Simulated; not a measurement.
# I(V) of Co(0001) / 6.5 Å vacuum / Co(0001), part 2 of 2

How does Co(0001) / 6.5 Å vacuum / Co(0001) conduct as the bias rises, and where does the voltage fall?

unnamed code; plane-wave DFT, PBE, PAW files, collinear spin; density and current solved under bias between two reservoirs (Landauer), atoms on ideal sites; PAW set soft_1.

So far: The structure; Parallel moments.

## (2) Parallel moments (continued)

The Hartree potential energy less that at 0 V, planar mean by z:

| z (Å) | 0.2 V (eV) | 0.5 V (eV) | 1 V (eV) |
| --- | --- | --- | --- |
| 0 | 1.0e-4 | 3.0e-4 | -0.0011 |
| 2 | 0.0379 | 0.0949 | 0.189 |
| 4 | 0.0753 | 0.188 | 0.377 |
| 6 | 0.100 | 0.251 | 0.501 |
| 8 | 0.0998 | 0.250 | 0.499 |
| 10 | 0.0999 | 0.250 | 0.499 |
| 12 | 0.0998 | 0.249 | 0.499 |
| 14 | 0.0998 | 0.249 | 0.499 |
| 16 | 0.0997 | 0.249 | 0.499 |
| 18 | 0.0995 | 0.249 | 0.498 |
| 20 | 0.0994 | 0.249 | 0.498 |
| 22 | 0.0994 | 0.249 | 0.498 |
| 24 | 0.0992 | 0.249 | 0.498 |
| 26 | 0.0992 | 0.249 | 0.499 |
| 28 | 0.0990 | 0.249 | 0.499 |
| 30 | 0.1000 | 0.252 | 0.505 |
| 32 | 0.0401 | 0.109 | 0.226 |
| 34 | -0.0632 | -0.170 | -0.342 |
| 36 | -0.0998 | -0.250 | -0.500 |
| 38 | -0.0998 | -0.250 | -0.500 |
| 40 | -0.0998 | -0.250 | -0.500 |
| 42 | -0.0998 | -0.250 | -0.500 |
| 44 | -0.0998 | -0.250 | -0.499 |
| 46 | -0.0998 | -0.249 | -0.499 |
| 48 | -0.0999 | -0.250 | -0.500 |
| 50 | -0.100 | -0.250 | -0.500 |
| 52 | -0.100 | -0.251 | -0.501 |
| 54 | -0.100 | -0.251 | -0.501 |
| 56 | -0.100 | -0.251 | -0.500 |
| 58 | -0.1000 | -0.250 | -0.499 |
| 60 | -0.0976 | -0.244 | -0.491 |
| 62 | -0.0655 | -0.164 | -0.331 |
| 64 | -0.0280 | -0.0699 | -0.142 |

The biased cycles converged, and the potential of a lead differs from one period to the next by at most 46 meV, within some hundredths of an eV as wanted.

By hand: at 1 V the transmission averages 0.00277 per spin between −V/2 and V/2, so I ≈ G0 T V = 7.748×10⁻⁵ S × 0.00277 × 1 V = 2.1e-7 A, against 2.0e-7 A from the program's sum.

## (3) Antiparallel moments

The upper electrode's moments are turned round and all else is kept, so that majority electrons of one side must enter minority states of the other.

File input.yaml:

```yaml
crystal:
  lattice:
    - [2.5054, 0.0, 0.0]
    - [-1.2527, 2.1697400466, 0.0]
    - [0.0, 0.0, 65.4823]
  atoms:
    - { symbol: Co, position: [0.3333333333, 0.6666666667, 0.1068991162], spin: 2.0 }
    - { symbol: Co, position: [0.6666666667, 0.3333333333, 0.1381235845], spin: 2.0 }
    - { symbol: Co, position: [0.3333333333, 0.6666666667, 0.1693480528], spin: 2.0 }
    - { symbol: Co, position: [0.6666666667, 0.3333333333, 0.2005725211], spin: 2.0 }
    - { symbol: Co, position: [0.3333333333, 0.6666666667, 0.2317969894], spin: 2.0 }
    - { symbol: Co, position: [0.6666666667, 0.3333333333, 0.2630214577], spin: 2.0 }
    - { symbol: Co, position: [0.3333333333, 0.6666666667, 0.294245926], spin: 2.0 }
    - { symbol: Co, position: [0.6666666667, 0.3333333333, 0.3254703943], spin: 2.0 }
    - { symbol: Co, position: [0.3333333333, 0.6666666667, 0.3566948626], spin: 2.0 }
    - { symbol: Co, position: [0.6666666667, 0.3333333333, 0.3879193309], spin: 2.0 }
    - { symbol: Co, position: [0.3333333333, 0.6666666667, 0.4191437992], spin: 2.0 }
    - { symbol: Co, position: [0.6666666667, 0.3333333333, 0.4503682675], spin: 2.0 }
    - { symbol: Co, position: [0.6666666667, 0.3333333333, 0.5496317325], spin: -2.0 }
    - { symbol: Co, position: [0.3333333333, 0.6666666667, 0.5808562008], spin: -2.0 }
    - { symbol: Co, position: [0.6666666667, 0.3333333333, 0.6120806691], spin: -2.0 }
    - { symbol: Co, position: [0.3333333333, 0.6666666667, 0.6433051374], spin: -2.0 }
    - { symbol: Co, position: [0.6666666667, 0.3333333333, 0.6745296057], spin: -2.0 }
    - { symbol: Co, position: [0.3333333333, 0.6666666667, 0.705754074], spin: -2.0 }
    - { symbol: Co, position: [0.6666666667, 0.3333333333, 0.7369785423], spin: -2.0 }
    - { symbol: Co, position: [0.3333333333, 0.6666666667, 0.7682030106], spin: -2.0 }
    - { symbol: Co, position: [0.6666666667, 0.3333333333, 0.7994274789], spin: -2.0 }
    - { symbol: Co, position: [0.3333333333, 0.6666666667, 0.8306519472], spin: -2.0 }
    - { symbol: Co, position: [0.6666666667, 0.3333333333, 0.8618764155], spin: -2.0 }
    - { symbol: Co, position: [0.3333333333, 0.6666666667, 0.8931008838], spin: -2.0 }
magnetization:
  spin_polarized: true
kpoints:
  mp_grid: { grid: [9, 9, 1] }
hamiltonian:
  xc: pbe
  pseudopotentials: { kind: paw, paw: { folder: soft_1 } }
scf:
  occupations: { method: fermi_dirac, width: 0.1 }
  max_iter: 80
output:
  current_voltage:
    leads: [[5, 7], [17, 19]]
    bias: [0.2, 0.5, 1.0]
    kmesh: [24, 24]
    de: 0.036
    electrode_ends: [11, 12]
  write_potential: true
  write_density: true
  volumetric_format: npy
```

On the command line:

```console
$ dft run input.yaml --threads 4 --pin off --max-ram 15360MiB --backend cpu --events-out ev --progress --plain --runs-dir out
```

Numbers of over 12 decimals in the logs are rounded to 6 here.

The log of the run:

```text
[...]
Crystal: 24 atoms, lattice volume = 355.966 Å³
Basis set: ecut = 420 eV, 6933 PW (Γ)
Bands: 274, of which v1, the nominal top of the filled ones, is band 204 counted from 1 (203 counted from 0)
Symmetry: 6 space group operations
[...]
k-points: 12 of 81 (time reversal used)
[...]
Starting moments: Σ|m| = 48 μB on 24 of 24 sites
[...]
SCF iter   1: F=—  HF=-123016.494922 eV  |F-HF|=—  |Δ(HF+E_count)|=         —  Δρ=4.25e-2 (↑4.25e-2 ↓4.25e-2)  dr2=4.69e1  dr2_m=1.26e0  M=0.000 μB ∫|m|=44.316 μB  β_m=0.30  ethr=3.10e-3  ⟨swp⟩=6.6  Hψ=26688  notcnv=0  defer=546
[...]
SCF iter  16: F=-123025.024992 eV  HF=-123025.024992 eV  |F-HF|=8.41e-9  |Δ(HF+E_count)|=   2.60e-9  Δρ=1.09e-6 (↑1.08e-6 ↓1.09e-6)  dr2=9.47e-9  dr2_m=1.76e-9  M=0.000 μB ∫|m|=42.655 μB  ethr=1.79e-11  ⟨swp⟩=11.8  Hψ=36123  notcnv=0
SCF 1 converged in 16 iterations: F = -123025.024992 eV  dr2 = 9.47e-9
[...]
bias +0 V, iteration  1: dr2 9.02e-2 eV, mean Fermi level 12.4497 eV
bias +0 V, iteration  2: dr2 4.09e-2 eV, mean Fermi level 12.4509 eV
bias +0 V, iteration  3: dr2 6.97e-3 eV, mean Fermi level 12.4493 eV
bias +0 V, iteration  4: dr2 1.61e-3 eV, mean Fermi level 12.4530 eV
bias +0 V, iteration  5: dr2 2.68e-4 eV, mean Fermi level 12.4513 eV
bias +0 V, iteration  6: dr2 1.08e-4 eV, mean Fermi level 12.4504 eV
bias +0 V, iteration  7: dr2 1.63e-5 eV, mean Fermi level 12.4507 eV
bias +0 V, iteration  8: dr2 2.27e-5 eV, mean Fermi level 12.4508 eV
bias +0 V, iteration  9: dr2 9.59e-6 eV, mean Fermi level 12.4512 eV
bias +0 V, iteration 10: dr2 3.38e-6 eV, mean Fermi level 12.4511 eV
bias +0 V, iteration 11: dr2 1.60e-6 eV, mean Fermi level 12.4511 eV
bias +0 V, iteration 12: dr2 2.09e-7 eV, mean Fermi level 12.4511 eV
bias +0 V, iteration 13: dr2 2.44e-7 eV, mean Fermi level 12.4512 eV
bias +0 V, iteration 14: dr2 5.59e-8 eV, mean Fermi level 12.4511 eV
bias +0.2 V, iteration  1: dr2 1.93e2 eV, mean Fermi level 12.4502 eV
bias +0.2 V, iteration  2: dr2 4.89e1 eV, mean Fermi level 12.4531 eV
bias +0.2 V, iteration  3: dr2 4.34e-2 eV, mean Fermi level 12.4483 eV
bias +0.2 V, iteration  4: dr2 1.74e-1 eV, mean Fermi level 12.4498 eV
bias +0.2 V, iteration  5: dr2 1.04e-1 eV, mean Fermi level 12.4532 eV
bias +0.2 V, iteration  6: dr2 3.96e-2 eV, mean Fermi level 12.4511 eV
bias +0.2 V, iteration  7: dr2 4.60e-3 eV, mean Fermi level 12.4520 eV
bias +0.2 V, iteration  8: dr2 3.27e-3 eV, mean Fermi level 12.4493 eV
bias +0.2 V, iteration  9: dr2 6.96e-4 eV, mean Fermi level 12.4512 eV
bias +0.2 V, iteration 10: dr2 1.61e-4 eV, mean Fermi level 12.4501 eV
bias +0.2 V, iteration 11: dr2 7.36e-5 eV, mean Fermi level 12.4505 eV
bias +0.2 V, iteration 12: dr2 2.61e-5 eV, mean Fermi level 12.4506 eV
bias +0.2 V, iteration 13: dr2 4.85e-6 eV, mean Fermi level 12.4507 eV
bias +0.2 V, iteration 14: dr2 1.38e-6 eV, mean Fermi level 12.4506 eV
bias +0.2 V, iteration 15: dr2 5.52e-7 eV, mean Fermi level 12.4507 eV
bias +0.2 V, iteration 16: dr2 1.50e-7 eV, mean Fermi level 12.4507 eV
bias +0.2 V, iteration 17: dr2 8.57e-8 eV, mean Fermi level 12.4507 eV
bias +0.5 V, iteration  1: dr2 4.85e1 eV, mean Fermi level 12.4501 eV
bias +0.5 V, iteration  2: dr2 1.56e1 eV, mean Fermi level 12.4520 eV
bias +0.5 V, iteration  3: dr2 2.81e-2 eV, mean Fermi level 12.4500 eV
bias +0.5 V, iteration  4: dr2 1.76e-2 eV, mean Fermi level 12.4512 eV
bias +0.5 V, iteration  5: dr2 2.80e-3 eV, mean Fermi level 12.4508 eV
bias +0.5 V, iteration  6: dr2 4.71e-3 eV, mean Fermi level 12.4505 eV
bias +0.5 V, iteration  7: dr2 2.07e-3 eV, mean Fermi level 12.4510 eV
bias +0.5 V, iteration  8: dr2 5.01e-4 eV, mean Fermi level 12.4502 eV
bias +0.5 V, iteration  9: dr2 4.11e-5 eV, mean Fermi level 12.4506 eV
[...]
bias +0.5 V, iteration 15: dr2 6.51e-8 eV, mean Fermi level 12.4506 eV
bias +1 V, iteration  1: dr2 8.74e-4 eV, mean Fermi level 12.4502 eV
bias +1 V, iteration  2: dr2 2.37e-4 eV, mean Fermi level 12.4503 eV
bias +1 V, iteration  3: dr2 8.79e-5 eV, mean Fermi level 12.4505 eV
bias +1 V, iteration  4: dr2 4.68e-5 eV, mean Fermi level 12.4504 eV
bias +1 V, iteration  5: dr2 1.52e-5 eV, mean Fermi level 12.4507 eV
bias +1 V, iteration  6: dr2 4.79e-6 eV, mean Fermi level 12.4505 eV
bias +1 V, iteration  7: dr2 4.70e-7 eV, mean Fermi level 12.4505 eV
bias +1 V, iteration  8: dr2 1.37e-7 eV, mean Fermi level 12.4505 eV
bias +1 V, iteration  9: dr2 2.23e-7 eV, mean Fermi level 12.4505 eV
bias +1 V, iteration 10: dr2 2.03e-7 eV, mean Fermi level 12.4505 eV
bias +1 V, iteration 11: dr2 4.17e-8 eV, mean Fermi level 12.4505 eV
transmission: 432 of 4270 steps passed
transmission: 860 of 4270 steps passed
[...]
transmission: 4270 of 4270 steps passed
[...]
SCF converged after 16 iterations
Magnetization: 0.0000 μB (204.0000 up, 204.0000 down)
Absolute magnetization: 42.7029 μB (∫|ρ↑−ρ↓|, with the PAW one-centre terms)
[...]
Per-site moments (μB) at R_I (Å): [(1.770785, 1.033141), (1.688571, 1.033141), (1.650749, 1.033141), (1.656331, 1.033141), (1.656296, 1.033141), (1.653256, 1.033141), (1.653277, 1.033141), (1.656291, 1.033141), (1.656267, 1.033141), (1.650631, 1.033141), (1.688477, 1.033141), (1.770567, 1.033141), (-1.770567, 1.033141), (-1.688476, 1.033141), (-1.650631, 1.033141), (-1.656267, 1.033141), (-1.656291, 1.033141), (-1.653277, 1.033141), (-1.653256, 1.033141), (-1.656296, 1.033141), (-1.656330, 1.033141), (-1.650749, 1.033141), (-1.688570, 1.033141), (-1.770785, 1.033141)]
Free energy (F): -123025.024992 eV
[...]
Internal energy: -123024.211326 eV  (E = F + TS)
E sigma→0 (E₀):  -123024.618159 eV
Entropy (-TS):   -0.813666 eV (-33.903 meV/atom)
Fermi energy:    12.447654 eV
[...]
--- Band table (eV; the first three rows and the last of 24) ---
  k-point 0 ↑: bands = [... 200 lower, 11.5757, 11.5757, 11.5806, 11.6201, 11.6201, 11.7014, 11.7014, 11.7652, ... 66 higher]
  k-point 1 ↑: bands = [... 200 lower, 11.6770, 11.6795, 11.7201, 11.7233, 11.7265, 11.7645, 11.7976, 11.8764, ... 66 higher]
  k-point 2 ↑: bands = [... 200 lower, 11.8711, 11.8813, 11.9206, 11.9808, 12.0525, 12.1332, 12.2178, 12.2379, ... 66 higher]
  k-point 11 ↓: bands = [... 200 lower, 12.7735, 13.0226, 13.1830, 13.1833, 13.2421, 13.3033, 13.3033, 13.3394, ... 66 higher]
--- Current–voltage curve ---
[...]
electrodes : end at 29.49 and 35.99 Å
  density    : 292 bands, filled at a thermal energy of 1.000e-1 eV; current at 300 K
[...]
At 0 V the conductance is 2.2348e-7 S, 4.1111e12 S/m².
```

Elapsed: 37 min, on 4 threads of Arm Neoverse V1, shared host; peak memory 3.7 GiB.

This step gave:

```yaml
free_energy: -123025.0250 eV
energy_at_zero_smearing: -123024.6182 eV
conductance_at_0_v: 4.11e12 S/m²
conductance_at_0_v_per_cell: 0.002884 G₀
current_at_0p2_v: 3.99e-8 A
current_at_0p5_v: 9.07e-8 A
voltage_drop_at_0p5_v: 0.4987 V
current_at_1_v: 1.99e-7 A
voltage_drop_at_1_v: 0.9972 V
i_v_at_the_lowest_positive_bias_per_cell: 0.002574 G₀
```

Cell area 5.436 Å². Current through one cell against bias:

| bias (V) | I (nA) | current ampere up (nA) | current_ampere down (nA) |
| --- | --- | --- | --- |
| 0.000 | 0 | 0 | 0 |
| 0.200 | 39.9 | 16.4 | 23.5 |
| 0.500 | 90.7 | 32.8 | 57.9 |
| 1.000 | 199 | 59.9 | 139 |

Curves for up to five of the biases; the window between the two Fermi levels is ±V/2. Table of transmission per spin, zone mean, spin up by energy, zero at the mean Fermi level; read off at these points:

| energy (eV) | 0 V | 0.2 V | 0.5 V | 1 V |
| --- | --- | --- | --- | --- |
| -0.792 | - | - | - | 6.4e-4 |
| -0.684 | - | - | - | 0.00162 |
| -0.576 | - | - | - | 0.00444 |
| -0.468 | - | - | 0.00128 | 0.00156 |
| -0.324 | - | 0.00140 | 0.00274 | 0.00123 |
| -0.216 | 0.00153 | 0.00376 | 0.00183 | 0.00123 |
| -0.144 | 0.00436 | 0.00297 | 0.00157 | 0.00112 |
| -0.108 | 0.00375 | 0.00248 | 0.00145 | 0.00117 |
| 0.000 | 0.00276 | 0.00229 | 0.00157 | 0.00128 |
| 0.108 | 0.00226 | 0.00213 | 0.00157 | 0.00146 |
| 0.216 | 0.00211 | 0.00201 | 0.00179 | 0.00143 |
| 0.324 | - | 0.00196 | 0.00233 | 0.00181 |
| 0.468 | - | - | 0.00170 | 0.00262 |
| 0.576 | - | - | - | 0.00389 |
| 0.684 | - | - | - | 0.00334 |
| 0.792 | - | - | - | 0.00437 |

Curves for up to five of the biases; the window between the two Fermi levels is ±V/2. Transmission per spin, zone mean, spin down against energy, zero at the mean Fermi level; read off at these points:

| energy (eV) | 0 V | 0.2 V | 0.5 V | 1 V |
| --- | --- | --- | --- | --- |
| -0.792 | - | - | - | 0.00107 |
| -0.720 | - | - | - | 0.00124 |
| -0.648 | - | - | - | 0.00147 |
| -0.612 | - | - | - | 0.00161 |
| -0.540 | - | - | 0.00234 | 0.00164 |
| -0.468 | - | - | 0.00230 | 0.00307 |
| -0.396 | - | - | 0.00173 | 0.00244 |
| -0.360 | - | 0.00391 | 0.00139 | 0.00238 |
| -0.288 | 7.1e-4 | 0.00112 | 0.00450 | 0.00319 |
| -0.216 | 0.00153 | 7.2e-4 | 0.00753 | 0.00303 |
| -0.144 | 0.00436 | 0.00175 | 0.00145 | 0.00211 |
| -0.108 | 0.00375 | 0.00203 | 6.1e-4 | 0.00184 |
| -0.036 | 0.00315 | 0.00401 | 0.00139 | 0.0121 |
| 0.000 | 0.00276 | 0.00371 | 0.00208 | 0.00789 |
| 0.036 | 0.00253 | 0.00341 | 0.00394 | 0.0165 |
| 0.108 | 0.00226 | 0.00257 | 0.00310 | 0.00208 |
| 0.144 | 0.00184 | 0.00244 | 0.00344 | 8.8e-4 |
| 0.216 | 0.00211 | 0.00227 | 0.00369 | 0.00194 |
| 0.288 | 0.00223 | 0.00239 | 0.00339 | 0.00319 |
| 0.360 | - | 0.00256 | 0.00351 | 0.00305 |
| 0.396 | - | - | 0.00247 | 0.00351 |
| 0.468 | - | - | 0.00294 | 0.00371 |
| 0.540 | - | - | 0.00356 | 0.00342 |
| 0.612 | - | - | - | 0.00343 |
| 0.648 | - | - | - | 0.00344 |
| 0.720 | - | - | - | 0.00439 |
| 0.792 | - | - | - | 0.00816 |

Open channels of the leads at 0 V, zone mean against energy, zero at the Fermi level:

| energy (eV) | channels left up | channels_left down | channels right up | channels_right down |
| --- | --- | --- | --- | --- |
| -0.288 | 0.533 | 1.16 | 1.16 | 0.533 |
| -0.252 | 0.531 | 1.30 | 1.30 | 0.531 |
| -0.216 | 0.531 | 1.25 | 1.25 | 0.531 |
| -0.180 | 0.594 | 1.30 | 1.30 | 0.594 |
| -0.144 | 0.583 | 1.30 | 1.30 | 0.583 |
| -0.108 | 0.583 | 1.34 | 1.34 | 0.583 |
| -0.072 | 0.583 | 1.27 | 1.27 | 0.583 |
| -0.036 | 0.583 | 1.32 | 1.32 | 0.583 |
| 0.000 | 0.583 | 1.26 | 1.26 | 0.583 |
| 0.036 | 0.583 | 1.35 | 1.35 | 0.583 |
| 0.072 | 0.573 | 1.32 | 1.32 | 0.573 |
| 0.108 | 0.573 | 1.31 | 1.31 | 0.573 |
| 0.144 | 0.562 | 1.29 | 1.29 | 0.562 |
| 0.180 | 0.542 | 1.28 | 1.28 | 0.542 |
| 0.216 | 0.562 | 1.28 | 1.28 | 0.562 |
| 0.252 | 0.604 | 1.24 | 1.24 | 0.604 |
| 0.288 | 0.604 | 1.20 | 1.20 | 0.604 |

Table of Hartree potential energy less that at 0 V, planar mean by z:

| z (Å) | 0.2 V (eV) | 0.5 V (eV) | 1 V (eV) |
| --- | --- | --- | --- |
| 0 | -3.0e-4 | 4.0e-4 | 2.0e-4 |
| 2 | 0.0376 | 0.0951 | 0.190 |
| 4 | 0.0750 | 0.189 | 0.378 |
| 6 | 0.100 | 0.251 | 0.502 |
| 8 | 0.0996 | 0.250 | 0.500 |
| 10 | 0.0996 | 0.250 | 0.500 |
| 12 | 0.0995 | 0.249 | 0.499 |
| 14 | 0.0995 | 0.249 | 0.499 |
| 16 | 0.0994 | 0.249 | 0.499 |
| 18 | 0.0991 | 0.249 | 0.498 |
| 20 | 0.0990 | 0.249 | 0.498 |
| 22 | 0.0991 | 0.249 | 0.499 |
| 24 | 0.0990 | 0.249 | 0.498 |
| 26 | 0.0990 | 0.249 | 0.499 |
| 28 | 0.0989 | 0.249 | 0.499 |
| 30 | 0.1000 | 0.252 | 0.503 |
| 32 | 0.0434 | 0.110 | 0.221 |
| 34 | -0.0583 | -0.169 | -0.342 |
| 36 | -0.100 | -0.250 | -0.500 |
| 38 | -0.100 | -0.250 | -0.501 |
| 40 | -0.100 | -0.250 | -0.500 |
| 42 | -0.100 | -0.250 | -0.500 |
| 44 | -0.100 | -0.250 | -0.500 |
| 46 | -0.100 | -0.250 | -0.499 |
| 48 | -0.100 | -0.250 | -0.500 |
| 50 | -0.100 | -0.250 | -0.500 |
| 52 | -0.101 | -0.251 | -0.500 |
| 54 | -0.101 | -0.251 | -0.500 |
| 56 | -0.101 | -0.251 | -0.500 |
| 58 | -0.100 | -0.250 | -0.499 |
| 60 | -0.0979 | -0.244 | -0.490 |
| 62 | -0.0658 | -0.164 | -0.330 |
| 64 | -0.0282 | -0.0697 | -0.141 |

The conductance at 0 V is 4.1e12 S/m², 49 % under the 8.0e12 S/m² of the last finished run.

## (4) Magnetoresistance at zero bias

This step: plane-wave DFT, PBE, PAW files, collinear spin; density and current solved under bias between two reservoirs (Landauer), atoms on ideal sites; (parallel - antiparallel) / antiparallel; PAW set soft_1.

This step gave:

| Item | Value |
| --- | --- |
| parallel | 8.00e12 |
| antiparallel | 4.11e12 |
| tunnel magnetoresistance | 94.48 % |

The parallel state passes 1.94 times what the antiparallel one does.

## (5) Magnetoresistance at 0.2 V

Numbers from this step:

```
parallel                 : 5.34e-8
antiparallel             : 3.99e-8
tunnel magnetoresistance : 33.83 %
```

The parallel state passes 1.34 times what the antiparallel one does.

## (6) Magnetoresistance at 0.5 V

Numbers from this step:

```
parallel                 : 9.90e-8
antiparallel             : 9.07e-8
tunnel magnetoresistance : 9.159 %
```

The parallel state passes 1.09 times what the antiparallel one does.

## (7) Magnetoresistance at 1 V

This step gave:

```
parallel                 : 2.03e-7
antiparallel             : 1.99e-7
tunnel magnetoresistance : 2.009 %
```

The parallel state passes 1.02 times what the antiparallel one does.

## (8) Outcome

```yaml
conductance_at_0_v_parallel_moments: 8.0e12 S/m²
current_density_at_0p2_v_parallel_moments: 9.82e11 A/m²
current_density_at_0p5_v_parallel_moments: 1.82e12 A/m²
current_density_at_1_v_parallel_moments: 3.74e12 A/m²
voltage_drop_at_1_v_parallel_moments: 0.997 V
tunnel_magnetoresistance_at_zero_bias: 94.5 %
tunnel_magnetoresistance_of_the_current_at_0p2_v: 33.8 %
tunnel_magnetoresistance_of_the_current_at_0p5_v: 9.16 %
tunnel_magnetoresistance_of_the_current_at_1_v: 2.01 %
```

With parallel moments the junction passes 3.7e12 A/m² at 1 V and has a conductance of 8.0e12 S/m² at 0 V; the magnetoresistance at zero bias is 94 %. With 0.0056 G0 per surface cell the junction is in the tunnelling regime. 99.7 % of the bias falls between the cuts in the two leads at 1 V, the rest at the reservoirs. I/V changes by a factor of 0.76 from 0.2 to 1 V: the curve is sublinear. The conductance at 0 V is 1.6 times I/V at 0.2 V: the 0 V transmission averaged over ±0.1 eV is 0.0059; the step from there to 0.0034 is the change of the transmission under bias. On every other k-point the current of the parallel run differs by up to 28 % (at 0.2 V), so the mesh isn't converged. On every other k-point the current of the antiparallel run differs by up to 16 % (at 1 V), so the mesh isn't converged. The magnetoresistance goes from 94 % at zero bias to 2.0 % at the largest bias. Spin flips, magnons and disorder, which lower it in experiments, are absent. One magnetic start was tried for each arrangement, and the two spins conduct in parallel without mixing.

[Logs are printed without paths, hosts, clocks, repeated set-up lines and the standing remarks that a program may print on its own settings, such as how far it seeks lower states.]

[Hosts, paths, dates, database ids (printed as entryN), source tags and the programs' standing remarks are cut or masked in the printed files.]
